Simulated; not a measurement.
**From PBE to G0W0: SnC (honeycomb monolayer)**

Wanted: the fundamental gap of SnC (honeycomb monolayer) with a many-body correction, and what it costs.

Calculated with an electronic-structure code; PBE, then G0W0 on it, plane waves, PAW.

Most raw output is cut from this account.

### 1. Starting point

The cell holds 2 atoms: 1 Sn and 1 C. Its edges and angles: a = 3.594 Å, b = 3.594 Å, c = 23.200 Å, α = 90.0°, β = 90.0°, γ = 120.0°. Vacuum lies along c.

The structure was relaxed with PBE. The runs that relaxed it are not among those shown. The Coulomb interaction is cut off across the vacuum.

### 2. Bands along the symmetry lines

Levels along a band path, at the cheap level, show where the edges lie and whether the meshes to come will hold them.

This step: DFT, PBE, plane waves, PAW; PAW set soft_1.

Input file input.yaml:

```yaml
crystal:
  lattice:
    - [3.5943017219, 0.0, 0.0]
    - [-1.7971508609, 3.1127566001, 0.0]
    - [0.0, 0.0, 23.2]
  atoms:
    - { symbol: Sn, position: [0.3333333333, 0.6666666667, 0.4999116501] }
    - { symbol: C, position: [0.6666666667, 0.3333333333, 0.5000883499] }
  periodic: [true, true, false]
kpoints:
  mp_grid: { grid: [6, 6, 1] }
  band_path:
    path:
      - [0, 0, 0]
      - [0.5, 0, 0]
      - [0.3333333333333, 0.3333333333333, 0]
      - [0, 0, 0]
    npoints: 10
hamiltonian:
  xc: pbe
  pseudopotentials: { kind: paw, paw: { folder: soft_1 } }
scf:
  occupations: { method: fermi_dirac, width: 0.02 }
  n_extra_bands: 4
output:
  eigenvalues: true
  write_density: true
  write_potential: true
  elf: true
  volumetric_format: npy
```

On the command line:

```sh
dft run input.yaml --threads 4 --pin off --max-ram 17510MiB --backend cpu --events-out ev --progress --plain --runs-dir out
```

Wall time 2.3 s (4 threads of Arm Neoverse V1, shared host); peak memory 0.43 GiB.

This step gave:

```yaml
filled_bands: 9
gap: 0.9237 eV
valence_top_at: K
conduction_bottom_at: Γ
least_direct_gap: 1.595 eV
cell_height: 23.2 Å
thickness_between_outer_atoms: 0.004099 Å
ionisation_potential_top_face: 4.539 eV
electron_affinity_top_face: 3.615 eV
```

The gap is indirect, with the least direct gap 0.67 eV higher.

Electronic bands along the path, in eV, zero at the top of the highest nominally filled band:

```csv
point,band 6,band 7,band 8,band 9,band 10,band 11,band 12,band 13
Γ,-12.33,-2.96,-0.67,-0.67,0.92,3.93,3.97,5.13
halfway,-11.55,-4.25,-2.09,-1.75,2.65,3.96,4.73,5.54
M,-10.03,-7.24,-2.56,-0.55,2.22,2.70,6.39,7.29
halfway,-9.82,-7.14,-3.69,-0.33,2.19,4.06,6.57,6.93
K,-9.51,-7.14,-4.61,0.00,2.04,5.13,6.38,7.25
halfway,-11.29,-4.68,-2.50,-1.82,3.35,3.77,5.24,5.77
Γ,-12.33,-2.96,-0.67,-0.67,0.92,3.93,3.97,5.13
```

Electrostatic potential energy in the ca plane at fractional y = 0.333, with atoms of C within 0.2 Å of it. With pseudopotentials it is smooth inside the atoms' cores, unlike the true potential.

Ten even steps from '0' (-15 eV) to '9' (0 eV), each cell a mean:
```
99999999999999999999753578999999999999999999
99999999999999999999500059999999999999999999
99999999999999999999300029999999999999999999
99999999999999999999400039999999999999999999
99999999999999999999721279999999999999999999
99999999999999999998754578999999999999999999
99999999999999999987520257899999999999999999
99999999999999999987410147899999999999999999
99999999999999999998642367899999999999999999
```
Columns run along c (16.0 Å, from fractional 0.16 to 0.84 of the cell; values clipped at the 3rd and 97th percentile), rows up along a (3.6 Å). Atoms in or near the plane, at fractional coordinates: C at (0.50, 0.67).

ELF in the ca plane at fractional y = 0.333, with atoms of C within 0.2 Å of it. It is the smooth field of the valence electrons, not physical close to the nuclei.

Ten even steps from '0' (0.00) to '9' (0.79), each cell a mean:
```
00000000000000001246888886421000000000000000
00000000000000001368998998642000000000000000
00000000000000012469961599742100000000000000
00000000000000012468974799642100000000000000
00000000000000001357999997531000000000000000
00000000000000000235666665321000000000000000
00000000000000000123333333210000000000000000
00000000000000000123333333210000000000000000
00000000000000000124444444310000000000000000
```
Columns run along c (16.0 Å, from fractional 0.16 to 0.84 of the cell), rows up along a (3.6 Å). Atoms in or near the plane, at fractional coordinates: C at (0.50, 0.67).

### 3. G0W0 on the 6×6×1 mesh

G0W0 replaces the xc potential by the self-energy, built once from these orbitals. Only a window of levels is corrected, while the sums run over the empty bands that the input names. This step takes PAW set soft_1 files.

This step: G0W0 on PBE, plane waves, PAW; PAW set soft_1.

input.yaml, the sections that differ from step 2:

```yaml
kpoints:
  mp_grid: { grid: [6, 6, 1] }
scf:
  occupations: { method: fixed }
  convergence: { dr2_threshold: 1.0e-10 }
gw:
  n_empty_bands: 503
  ecut_chi: 90.0
  qp_bands: [v2, c2]
  qp_kpoints: band_edges
  screening: { model: contour_deformation }
# crystal, hamiltonian: as in step 2
# output: removed
```

Run time: 3.5 min. Hardware: 4 threads; peak memory 4.3 GiB.

This step gave:

```
bands summed                                 : 512
plane waves in the screening matrix          : 497
q-points in the mesh                         : 36
G0W0 gap on the mesh                         : 1.962 eV
k of the valence top                         : 0.3333, 0.3333, 0
k of the conduction bottom                   : 0, 0, 0
starting gap on the mesh                     : 0.9237 eV
Z at the valence top                         : 0.6779
Z at the conduction bottom                   : 0.7175
least direct G0W0 gap on the computed points : 2.639 eV
```

The gap on the mesh goes from 0.92 eV to 1.96 eV, a correction of +1.04 eV. Between the two edge states, bare exchange in place of the xc potential would open the gap by 5.82 eV, and correlation takes back 4.78 eV.

Limits: finite bands, cutoff and mesh; coarse mesh for a sheet; no spin-orbit coupling. v1 is the top filled band, c1 the lowest empty one. The levels before and after the correction (eV, zero at the valence-band top of each column):

```csv
,conduction bottom,valence top
Kohn-Sham,0.92,0.00
G0W0,1.96,0.00
```

```csv
,level,occupation,energy (eV)
Kohn-Sham,Γ v2-v1,2,-0.672
Kohn-Sham,Γ c1,0,0.924
Kohn-Sham,Γ c2,0,3.925
Kohn-Sham,(0.333 0.333 0) v2,2,-4.614
Kohn-Sham,(0.333 0.333 0) v1,2,0.000
Kohn-Sham,(0.333 0.333 0) c1,0,2.037
Kohn-Sham,(0.333 0.333 0) c2,0,5.134
G0W0,Γ v2-v1,2,-0.677
G0W0,Γ c1,0,1.962
G0W0,Γ c2,0,4.500
G0W0,(0.333 0.333 0) v2,2,-4.728
G0W0,(0.333 0.333 0) v1,2,0.000
G0W0,(0.333 0.333 0) c1,0,2.770
G0W0,(0.333 0.333 0) c2,0,6.226
```

How the two edges are built up, in eV (the quasiparticle level is the starting level plus Σx plus Σc less Vxc):

```csv
run,edge,start,Σx,Σc,Vxc,Z,QP
G0W0,valence top,-4.53,-15.41,1.43,-13.54,0.68,-4.97
G0W0,conduction bottom,-3.61,-10.12,-3.35,-14.07,0.72,-3.01
```

### 4. Spin-orbit coupling

The many-body steps leave out spin-orbit coupling, so its effect is taken from a two-component run, with twice the bands.

This step: DFT, PBE with spin-orbit coupling, plane waves, PAW; PAW set soft_1.

Input file input.yaml:

```yaml
crystal:
  lattice:
    - [3.5943017219, 0.0, 0.0]
    - [-1.7971508609, 3.1127566001, 0.0]
    - [0.0, 0.0, 23.2]
  atoms:
    - { symbol: Sn, position: [0.3333333333, 0.6666666667, 0.4999116501] }
    - { symbol: C, position: [0.6666666667, 0.3333333333, 0.5000883499] }
  periodic: [true, true, false]
kpoints:
  mp_grid: { grid: [9, 9, 1] }
  band_path:
    path:
      - [0, 0, 0]
      - [0.5, 0, 0]
      - [0.3333333333333, 0.3333333333333, 0]
      - [0, 0, 0]
    npoints: 10
hamiltonian:
  xc: pbe
  pseudopotentials: { kind: paw_fr, paw: { folder: soft_1 } }
scf:
  occupations: { method: fermi_dirac, width: 0.02 }
  n_extra_bands: 8
magnetization:
  noncollinear: true
  spin_orbit: true
output:
  eigenvalues: true
```

Wall time 15 s (4 threads); peak memory 0.91 GiB.

Numbers from this step:

| Property | Result |
| --- | --- |
| filled bands | 18 |
| gap | 0.9231 eV |
| valence top at | K |
| conduction bottom at | Γ |
| least direct gap | 1.549 eV |
| cell height | 23.2 Å |
| thickness between outer atoms | 0.004099 Å |
| ionisation potential (top face) | 4.540 eV |
| electron affinity (top face) | 3.617 eV |

The gap is that of PBE.

With spin-orbit coupling the PBE gap goes from 0.924 eV to 0.923 eV, a change no larger than that of the mesh.

### 5. Summary of results

| Quantity | Value |
| --- | --- |
| PBE gap | 0.92 eV, indirect |
| G0W0 gap on the mesh | 1.96 eV, from k = (0.333, 0.333, 0.000) to k = Γ |
| with the spin-orbit change | 1.96 eV |
| GW settings | 6×6×1 mesh, 503 empty bands, screening to 90 eV, PAW set soft_1 files |
| known limits | not at the basis limit; coarse mesh for a sheet |

**Reading.** G0W0 changes the gap by +1.04 eV, from 0.92 eV to 1.96 eV on the mesh: the valence edge shifts by −0.44 eV and the conduction edge by +0.60 eV on the run's own scale; in a sheet such absolute shifts are far from their band limit. Z is 0.68 and 0.72 at the edges. The GW step took 3.5 min, about 92 times the 2.3 s of the PBE step. Bands and cutoff are finite, so the gap is not at the basis limit. The miss can reach some tenths of an eV and take either sign; the mesh is an error of its own. The mesh in the plane is coarse for a sheet; gap and any exciton binding can still move on denser ones.

[Paths, hosts, dates, memory and timing lines, banners, echoed tables and standing remarks are left out of the program output.]

[Logs are printed without paths, hosts, clocks, repeated set-up lines and the standing remarks that a program may print on its own settings, such as how far it seeks lower states.]

[Runs of the session that timed out or met a known fault of the program may be left out.]

[Cells called generated may have been cut or substituted from an entry of the Crystallography Open Database or the Materials Project.]

[Hosts, paths, dates, database ids (printed as entryN), source tags and the programs' standing remarks are cut or masked in the printed files.]
